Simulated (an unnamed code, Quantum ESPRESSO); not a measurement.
# 1T-PtSe2, 1 layer: simulated STM images, part 4 of 4

Aim: filled- and empty-state images of 1T-PtSe2, 1 layer in the Tersoff-Hamann picture.

Quantum ESPRESSO 7.5; plane-wave DFT, LDA, GBRV ultrasoft pseudopotentials; geometry and cross-check by the unnamed code with PAW datasets.

So far. Step 2 (Relaxation with the unnamed code): The relaxation lowers the energy by 122 meV an atom. Step 4 (Electrostatic potential): The vacuum is flat to 0.1 meV/Å, so its level is well defined. Inside the slab the curve depends on the local part of the pseudopotentials; only the vacuum level has a meaning of its own.

## 9. States from 0 to 2.2 eV

Contents of ildos3.in:

```
&inputpp
  prefix = 'nscf'
  outdir = './out'
  filplot = 'ildos3.dat'
  plot_num = 10
  emin = -0.9645
  emax = 1.2355
/
```

On the command line:

```sh
> OMP_NUM_THREADS=1 mpirun -n 4 pp.x -in ildos3.in > ildos3.out
```

Read from the output:

| Property | Result |
| --- | --- |
| corrugation, 0 to 2.2 eV, current set at 2.5 Å | 0.4356 Å |
| corrugation, 0 to 2.2 eV, current set at 3.5 Å | 0.3765 Å |
| decay constant κ of the states from 0 to 2.2 eV (the density falls as exp(−2κz)) | 1.188 Å⁻¹ |

Window 0 to 2.2 eV. The planar mean of the window's density by height over the top atom:

```
height over the top atom (Å)  planar mean of the window's density (e/Å³)
                        1.50                                      0.0107
                        1.70                                     0.00693
                        1.90                                     0.00445
                        2.10                                     0.00283
                        2.30                                     0.00179
                        2.50                                     0.00113
                        2.70                                      7.0e-4
                        2.90                                      4.4e-4
                        3.10                                      2.7e-4
                        3.30                                      1.7e-4
                        3.50                                      1.1e-4
                        3.70                                      6.6e-5
                        3.90                                      4.1e-5
                        4.10                                      2.5e-5
                        4.30                                      1.5e-5
                        4.50                                      9.7e-6
                        4.70                                      6.2e-6
                        4.90                                      4.1e-6
```

Tip height over the top atom over a1 and a2. Window 0 to 2.2 eV about the Fermi level; constant current, set by the mean density at 2.5 Å.

Values in Å, 12 rows by 16 columns, each cell a mean:
```
2.29 2.33 2.40 2.46 2.52 2.56 2.59 2.59 2.59 2.57 2.54 2.49 2.43 2.37 2.31 2.28
2.35 2.42 2.48 2.54 2.59 2.62 2.64 2.64 2.63 2.60 2.56 2.50 2.43 2.37 2.32 2.32
2.43 2.50 2.56 2.61 2.65 2.67 2.68 2.67 2.65 2.61 2.56 2.50 2.43 2.37 2.35 2.37
2.50 2.56 2.61 2.66 2.68 2.69 2.69 2.67 2.64 2.59 2.54 2.47 2.41 2.38 2.38 2.43
2.54 2.60 2.64 2.67 2.69 2.69 2.68 2.65 2.61 2.56 2.50 2.43 2.39 2.39 2.42 2.48
2.56 2.61 2.64 2.66 2.67 2.66 2.64 2.61 2.56 2.50 2.44 2.39 2.38 2.39 2.44 2.50
2.55 2.59 2.61 2.62 2.62 2.60 2.58 2.53 2.48 2.43 2.38 2.35 2.36 2.39 2.45 2.51
2.52 2.55 2.56 2.56 2.55 2.53 2.50 2.45 2.41 2.37 2.34 2.34 2.36 2.39 2.44 2.49
2.46 2.48 2.48 2.48 2.46 2.44 2.42 2.39 2.37 2.35 2.34 2.35 2.37 2.39 2.42 2.44
2.38 2.39 2.39 2.39 2.39 2.39 2.39 2.38 2.38 2.38 2.38 2.38 2.38 2.38 2.38 2.38
2.31 2.31 2.32 2.34 2.37 2.40 2.42 2.44 2.45 2.45 2.44 2.42 2.40 2.37 2.34 2.33
2.27 2.28 2.32 2.37 2.42 2.47 2.50 2.52 2.52 2.52 2.50 2.46 2.42 2.37 2.32 2.28
```
Columns: a1 from 0 to 0.969; rows upwards: a2 from 0 to 0.969.

## 10. Cross-check with the unnamed code

A second code with its own PAW datasets, on the same atoms.

Level of this step: plane-wave DFT, PBE, unnamed-code PAW (unnamed code).

Contents of input.yaml:

```yaml
crystal:
  lattice:
    - [3.75, 0.0, 0.0]
    - [-1.875, 3.2475952642, 0.0]
    - [0.0, 0.0, 18.2677177955]
  atoms:
    - { symbol: Se, position: [0.6666666667, 0.3333333333, 0.428475831] }
    - { symbol: Pt, position: [0.0, 0.0, 0.5] }
    - { symbol: Se, position: [0.3333333333, 0.6666666667, 0.571524169] }
kpoints:
  mp_grid: { grid: [18, 18, 1] }
hamiltonian:
  xc: pbe
scf:
  occupations: { method: fermi_dirac, width: 0.05 }
  convergence: { dr2_threshold: 1.0e-08 }
output:
  band_densities:
    - { e_range: [-1.0, 0.0] }
    - { e_range: [0.0, 1.0] }
    - { e_range: [-0.3, 0.0] }
    - { e_range: [0.0, 2.2] }
  write_potential: true
  write_density: true
  volumetric_format: npy
```

On the command line:

```sh
> dft run input.yaml --threads 4 --pin off --max-ram 8192MiB --backend cpu --events-out ev --progress --plain --runs-dir out
```

Numbers of over 12 decimals in the logs are rounded to 6 here.

The log of the run:

```text
[...]
Crystal: 3 atoms, lattice volume = 222.473 Å³
Basis set: ecut = 420 eV, 4357 PW (Γ)
Bands: 30, of which v1, the nominal top of the filled ones, is band 25 counted from 1 (24 counted from 0)
Symmetry: 12 space group operations
[...]
k-points: 37 of 324
[...]
SCF iter   1: F=—  HF=-23462.360352 eV  |F-HF|=—  |Δ(HF+E_count)|=         —  Δρ=1.66e-3  dr2=6.53e-3  ethr=1.77e-3  ⟨swp⟩=7.9  Hψ=5176  notcnv=0
[...]
SCF iter   8: F=-23462.359912 eV  HF=-23462.359912 eV  |F-HF|=8.80e-10  |Δ(HF+E_count)|=   7.22e-9  Δρ=7.89e-7  dr2=1.62e-9  ethr=2.00e-11  ⟨swp⟩=6.3  Hψ=3236  notcnv=0
SCF 1 converged in 8 iterations: F = -23462.359912 eV  dr2 = 1.62e-9
[...]
NSCF: frozen V_eff on 36 k-points
WARN: The output density's exchange-correlation potential varies sharply where the density is thin. Do not read a vacuum level from v_tot or v_xc, or from such a field of the output density. On a cell that repeats whose density bears no net charge and no dipole along the vacuum's axis use v_es (v_loc + v_h of the components); under efield.dipole_correction with no amplitude use v_es + v_field, which holds any externa [...]
SCF converged after 8 iterations
Free energy (F): -23462.359912 eV
[...]
Internal energy: -23462.359912 eV  (E = F + TS)
E sigma→0 (E₀):  -23462.359912 eV
Entropy (-TS):   -0.000000 eV (-0.000 meV/atom)
Fermi energy:    -0.106996 eV
[...]
--- Band table (eV; the first three rows and the last of 37) ---
  k-point 0: bands = [... 21 lower, -2.0224, -1.3864, -0.8482, -0.8482, 2.1111, 2.1111, 3.6757, 4.4691, ... 1 higher]
  k-point 1: bands = [... 21 lower, -2.1443, -1.3270, -0.8637, -0.8453, 1.8746, 2.0591, 3.7980, 4.5462, ... 1 higher]
  k-point 2: bands = [... 21 lower, -2.4363, -1.1725, -0.9098, -0.8549, 1.3533, 1.9340, 4.1055, 4.6948, ... 1 higher]
  k-point 36: bands = [... 21 lower, -3.2958, -2.9949, -1.7794, -1.7794, 0.9764, 0.9764, 5.2682, 7.3387, ... 1 higher]
--- Band densities, each state counted as filled ---
  window                                       electrons  max residual (eV)  cut levels
  e_range: [-1, 0]                              1.271605             1.6e-5           0
  e_range: [0, 1]                               0.962963             3.8e-4           0
  e_range: [-0.3, 0]                            0.000000                  -           0
  e_range: [0, 2.2]                             3.987654             2.5e-6           0
```

It took 5.5 s on 4 threads; peak memory 0.67 GiB; 21 s of CPU time.

Read from the output:

* free energy: -23462.3599 eV
* Fermi energy: -0.1070 eV
* gap by band count: 1.391 eV
* corrugation, -1 to 0 eV, current set at 2.5 Å: 0.7097 Å
* corrugation, -1 to 0 eV, current set at 3.5 Å: 0.2672 Å
* decay constant κ of the states from -1 to 0 eV (the density falls as exp(−2κz)): 1.252 Å⁻¹
* apparent barrier height (κ/0.512)², -1 to 0 eV: 5.971 eV
* corrugation, 0 to 1 eV, current set at 2.5 Å: 0.2958 Å
* corrugation, 0 to 1 eV, current set at 3.5 Å: 0.1150 Å
* decay constant κ of the states from 0 to 1 eV (the density falls as exp(−2κz)): 1.134 Å⁻¹
* apparent barrier height (κ/0.512)², 0 to 1 eV: 4.899 eV
* corrugation, 0 to 2.2 eV, current set at 2.5 Å: 0.4727 Å
* corrugation, 0 to 2.2 eV, current set at 3.5 Å: 0.2330 Å
* decay constant κ of the states from 0 to 2.2 eV (the density falls as exp(−2κz)): 1.159 Å⁻¹

Tip height over the top atom over a1 and a2. Window -1 to 0 eV about the Fermi level; constant current, set by the mean density at 2.5 Å.

Ten even steps from '_' (2.06 Å) to '@' (2.77 Å):
```
____..::--==++++****##############****++++==--::..____
__..::--==++++**######%%%%%%%%######**++++==--::..____
..::--==++****####%%%%%%%%%%%%%%####****++==--::......
::--==++****##%%%%%%%%@@@@%%%%%%%%##****++==--::......
--==++****##%%%%%%@@@@@@@@@@%%%%%%##****++==--::::::::
==++++**##%%%%@@@@@@@@@@@@@@@@%%%%##**++++==--::::::--
==++**##%%%%@@@@@@@@@@@@@@@@@@%%%%##**++====--::::--==
++**####%%%%@@@@@@@@@@@@@@@@%%%%####**++==----::----==
****##%%%%@@@@@@@@@@@@@@@@@@%%%%##****++==--------==++
**####%%%%@@@@@@@@@@@@@@@@%%%%####**++====------====++
**##%%%%@@@@@@@@@@@@@@@@@@%%%%##**++++==--------==++++
**##%%%%@@@@@@@@@@@@@@@@%%%%##****++==----------==++**
####%%%%%%@@@@@@@@@@%%%%%%####**++====--------====++**
####%%%%%%%%@@@@%%%%%%%%####**++====----::----====++**
**####%%%%%%%%%%%%%%####****++====----::::----====++**
**######%%%%%%%%######****++====--::::::::::--====++**
****##############****++++====--::::::::::::--====++++
********************++++====----::::::::::----====++++
++++++******++++++++====------::::::::::::------====++
==++++++++++++========------::::::::::::::------======
================----------------::::----------------==
------------------------------------------------------
::::::::::::::::::--------============--------::::::::
..........::::::----======================----::::::..
______....::::----====++++++++++++++++====----::::....
______....::--====++++++**********++++++====--::....__
______..::--====++********####********++====--::..____
```
Columns: a1 from 0 to 0.963; rows upwards: a2 from 0 to 0.963.

Tip height over the top atom over a1 and a2. Window -1 to 0 eV about the Fermi level; constant current, set by the mean density at 3.5 Å.

Ten even steps from '0' (3.37 Å) to '9' (3.64 Å):
```
000122345566666665543221000
001223456677777766543221000
012234566778887766543221000
122345677888888776543221101
223456778899988776543221111
234567789999998776543221112
345677899999998776543221122
456678999999998766543222223
456788999999988765433222233
567789999999987765432222234
567889999999887654332222334
567889999998876544322222344
567888999888765543222222345
567788888877655433222223345
567777777776554332211223345
566677776665443322111223344
556666666554433221111223344
455555555443322211111222334
444444444333222111111222333
333333333322222111112222233
222222222222222222222222222
222222222222222222222222222
111111112222223333222222111
000011112223333333332221111
000001122333444444333221100
000011223344455544433221100
000012234455555555443221000
```
Columns: a1 from 0 to 0.963; rows upwards: a2 from 0 to 0.963.

## 11. Ground state, with K_POINTS = [8, 8, 1] and nosym = True

How much does a setting matter? One run is repeated with a change.

Level of this step: plane-wave DFT, LDA, GBRV ultrasoft pseudopotentials (Quantum ESPRESSO 7.5).

Contents of scf.w0.in:

```
&control
  prefix = 'scf.w0'
  outdir = './out'
  pseudo_dir = './pseudo'
  calculation = 'scf'
  tprnfor = .true.
/
&system
  ibrav = 0
  nat = 3
  ntyp = 2
  ecutwfc = 40
  ecutrho = 200
  occupations = 'smearing'
  smearing = 'gaussian'
  degauss = 0.01
  nosym = .true.
/
&electrons
  conv_thr = 1e-07
  mixing_beta = 0.4
  electron_maxstep = 120
  mixing_mode = 'local-TF'
/
ATOMIC_SPECIES
  Se  78.9710  se_lda_v1.uspp.F.UPF
  Pt  195.0840  pt_lda_v1.4.uspp.F.UPF
CELL_PARAMETERS angstrom
  3.75000000000482 0.00000000000000 0.00000000000000
  -1.87500000000241 3.24759526419582 0.00000000000000
  0.00000000000000 0.00000000000000 18.26771779550000
ATOMIC_POSITIONS crystal
  Se  0.666666666667 0.333333333333 0.428475831046
  Pt  0.000000000000 0.000000000000 0.500000000000
  Se  0.333333333333 0.666666666667 0.571524168954
K_POINTS automatic
  8 8 1 0 0 0
```

On the command line:

```sh
> OMP_NUM_THREADS=1 mpirun -n 4 pw.x -nk 4 -in scf.w0.in > scf.w0.out
```

The log of the run:

```text
[banner, memory and clock lines left out]
Program PWSCF v.7.5 starts
[citation notice left out]

[...]
bravais-lattice index     =            0
     lattice parameter (alat)  =       7.0865  a.u.
     unit-cell volume          =    1501.3227 (a.u.)^3
     number of atoms/cell      =            3
     number of atomic types    =            2
     number of electrons       =        28.00
     number of Kohn-Sham states=           18
     kinetic-energy cutoff     =      40.0000  Ry
     charge density cutoff     =     200.0000  Ry
     scf convergence threshold =      1.0E-07
     mixing beta               =       0.4000
     number of iterations used =            8  local-TF  mixing
     Exchange-correlation=  SLA  PZ   NOGX NOGC
                           (   1   1   0   0   0   0   0)

[...]
PseudoPot. # 1 for Se read from file:
     ./pseudo/se_lda_v1.uspp.F.UPF
     Pseudo is Ultrasoft + core correction, Zval =  6.0
     Generated by new atomic code, or converted to UPF format
     Using radial grid of  877 points,  6 beta functions with:
                l(1) =   0
                l(2) =   0
                l(3) =   1
                l(4) =   1
                l(5) =   2
                l(6) =   2
     Q(r) pseudized with  8 coefficients,  rinner =    1.300   1.300   1.300
                                                       1.300   1.300

     PseudoPot. # 2 for Pt read from file:
     ./pseudo/pt_lda_v1.4.uspp.F.UPF
     Pseudo is Ultrasoft + core correction, Zval = 16.0
     Generated by new atomic code, or converted to UPF format
     Using radial grid of  985 points,  6 beta functions with:
                l(1) =   0
                l(2) =   0
                l(3) =   1
                l(4) =   1
                l(5) =   2
                l(6) =   2
     Q(r) pseudized with  8 coefficients,  rinner =    1.300   1.300   1.300
                                                       1.300   1.300

     atomic species   valence    mass     pseudopotential
     Se                6.00    78.97100     Se( 1.00)
     Pt               16.00   195.08400     Pt( 1.00)

     No symmetry found

[...]
number of k points=    34  Gaussian smearing, width (Ry)=  0.0100
[...]
Dense  grid:    71627 G-vectors     FFT dimensions: (  32,  32, 160)

     Smooth grid:    51409 G-vectors     FFT dimensions: (  30,  30, 144)

     Initial potential from superposition of free atoms

     starting charge      27.4999, renormalised to      28.0000

     negative rho (up, down):  1.810E-01 0.000E+00
     Starting wfcs are   20 randomized atomic wfcs

     Self-consistent Calculation

     iteration #  1     ecut=    40.00 Ry     beta= 0.40
     Davidson diagonalization with overlap
     ethr =  1.00E-02,  avg # of iterations =  4.8

     negative rho (up, down):  1.674E-01 0.000E+00

     total energy              =    -297.25657694 Ry
     estimated scf accuracy    <       1.96330869 Ry

     iteration #  2     ecut=    40.00 Ry     beta= 0.40
[...]
negative rho (up, down):  1.631E-01 0.000E+00

[...]
total energy              =    -297.14619549 Ry
     estimated scf accuracy    <       0.49315974 Ry

     iteration #  3     ecut=    40.00 Ry     beta= 0.40
[...]
negative rho (up, down):  1.727E-01 0.000E+00

[...]
total energy              =    -297.24192415 Ry
     estimated scf accuracy    <       0.02234210 Ry

     iteration #  4     ecut=    40.00 Ry     beta= 0.40
[...]
negative rho (up, down):  1.768E-01 0.000E+00

[...]
total energy              =    -297.24629842 Ry
     estimated scf accuracy    <       0.01307220 Ry

     iteration #  5     ecut=    40.00 Ry     beta= 0.40
[...]
negative rho (up, down):  1.752E-01 0.000E+00

[...]
total energy              =    -297.24702613 Ry
     estimated scf accuracy    <       0.00104619 Ry

     iteration #  6     ecut=    40.00 Ry     beta= 0.40
[...]
negative rho (up, down):  1.737E-01 0.000E+00

[...]
total energy              =    -297.24722423 Ry
     estimated scf accuracy    <       0.00011188 Ry

     iteration #  7     ecut=    40.00 Ry     beta= 0.40
[...]
negative rho (up, down):  1.724E-01 0.000E+00

[...]
total energy              =    -297.24724790 Ry
     estimated scf accuracy    <       0.00003528 Ry

     iteration #  8     ecut=    40.00 Ry     beta= 0.40
[...]
negative rho (up, down):  1.708E-01 0.000E+00

[...]
total energy              =    -297.24721810 Ry
     estimated scf accuracy    <       0.00009778 Ry

     iteration #  9     ecut=    40.00 Ry     beta= 0.40
[...]
negative rho (up, down):  1.708E-01 0.000E+00

[...]
total energy              =    -297.24722881 Ry
     estimated scf accuracy    <       0.00000200 Ry

     iteration # 10     ecut=    40.00 Ry     beta= 0.40
[...]
negative rho (up, down):  1.707E-01 0.000E+00

[...]
total energy              =    -297.24722941 Ry
     estimated scf accuracy    <       0.00000043 Ry

     iteration # 11     ecut=    40.00 Ry     beta= 0.40
[...]
negative rho (up, down):  1.708E-01 0.000E+00

[...]
End of self-consistent calculation

          k = 0.0000 0.0000 0.0000 (  6411 PWs)   bands (ev):

   -54.3442 -54.3442 -54.2720 -15.6295 -13.8583  -6.6908  -6.6908  -6.6335
    -4.4259  -4.4259  -2.8486  -2.2468  -1.6758  -1.6758   1.2647   1.2647
     2.7691   3.6488

          k = 0.0000 0.1443 0.0000 (  6379 PWs)   bands (ev):

   -54.3457 -54.3445 -54.2718 -15.4684 -13.8717  -6.7076  -6.5947  -6.4750
    -4.6837  -4.5362  -3.3540  -1.9756  -1.7538  -1.6897   0.3330   1.0488
     3.3609   4.0404

[...]
the Fermi energy is    -0.9893 ev

!    total energy              =    -297.24722952 Ry
     estimated scf accuracy    <       0.00000002 Ry
     smearing contrib. (-TS)   =      -0.00000000 Ry
     internal energy E=F+TS    =    -297.24722952 Ry

     The total energy is F=E-TS. E is the sum of the following terms:
     one-electron contribution =    -919.26127289 Ry
     hartree contribution      =     463.20022421 Ry
     xc contribution           =    -115.22412058 Ry
     ewald contribution        =     274.03793974 Ry

     convergence has been achieved in  11 iterations

     negative rho (up, down):  1.708E-01 0.000E+00

     Forces acting on atoms (cartesian axes, Ry/au):

     atom    1 type  1   force =    -0.00000044   -0.00000018    0.02675870
     atom    2 type  2   force =     0.00000103   -0.00000021   -0.00000032
     atom    3 type  1   force =    -0.00000059    0.00000040   -0.02675839

     Total force =     0.037842     Total SCF correction =     0.000030

[...]
```

The changed values were drawn from a wide range, not chosen for quality; the comparison shows what they did here together.

Beside the run it was changed from:

| quantity | this run | unchanged run | difference |
| --- | --- | --- | --- |
| free energy (eV) | -4044.255 | -4044.254 | -7.3e-4 |
| SCF iterations | 11 | 11 |  |

The free energy moves by -0.24 meV an atom.

## 12. What came out

```json
{"corrugation, -1 to 0 eV, current set at 2.5 Å": "0.65 Å", "corrugation, -1 to 0 eV, current set at 3.5 Å": "0.25 Å", "corrugation, 0 to 1 eV, current set at 2.5 Å": "0.28 Å", "corrugation, 0 to 1 eV, current set at 3.5 Å": "0.22 Å", "corrugation, 0 to 2.2 eV, current set at 2.5 Å": "0.44 Å", "corrugation, 0 to 2.2 eV, current set at 3.5 Å": "0.38 Å"}
```

What this shows: The largest range of heights, 0.65 Å, belongs to the window -1 to 0 eV. For filled states (-1 to 0 eV) the brightest point lies 0.1 Å, in the plane, from a top Se atom, and the map's contrast (largest over least) is 4.1. For empty states (0 to 1 eV) the brightest point lies 0.2 Å, in the plane, from a top Se atom, and the map's contrast (largest over least) is 1.8. A free electron at the Fermi level would decay with κ = 0.512 √5.30 = 1.18 1/Å; the first window decays with 1.26 1/Å, as deeper states and momentum along the surface both add to κ. Corrugations from the two codes differ by at most 0.14 Å; the cause was not traced. The unnamed code ran under PBE. The images are Tersoff-Hamann maps for an s-wave tip at heights below those of a real microscope, with no tip-induced band bending. The Fermi level lies inside the gap, where the smearing puts it; windows count from there. Spin-orbit coupling is left out; depending on the atoms that carry the levels of interest, it can split and shift them by tenths of an eV to an eV or more.

[Logs are printed without paths, hosts, clocks, repeated set-up lines and the standing remarks that a program may print on its own settings, such as how far it seeks lower states.]

[Hosts, paths, dates, database ids (printed as entryN), source tags and the programs' standing remarks are cut or masked in the printed files.]

[Maps of the electrostatic potential energy from the unnamed code leave out the sawtooth potential of an applied field or a dipole correction, so their vacuum need not be flat; planar profiles and work functions include it.]
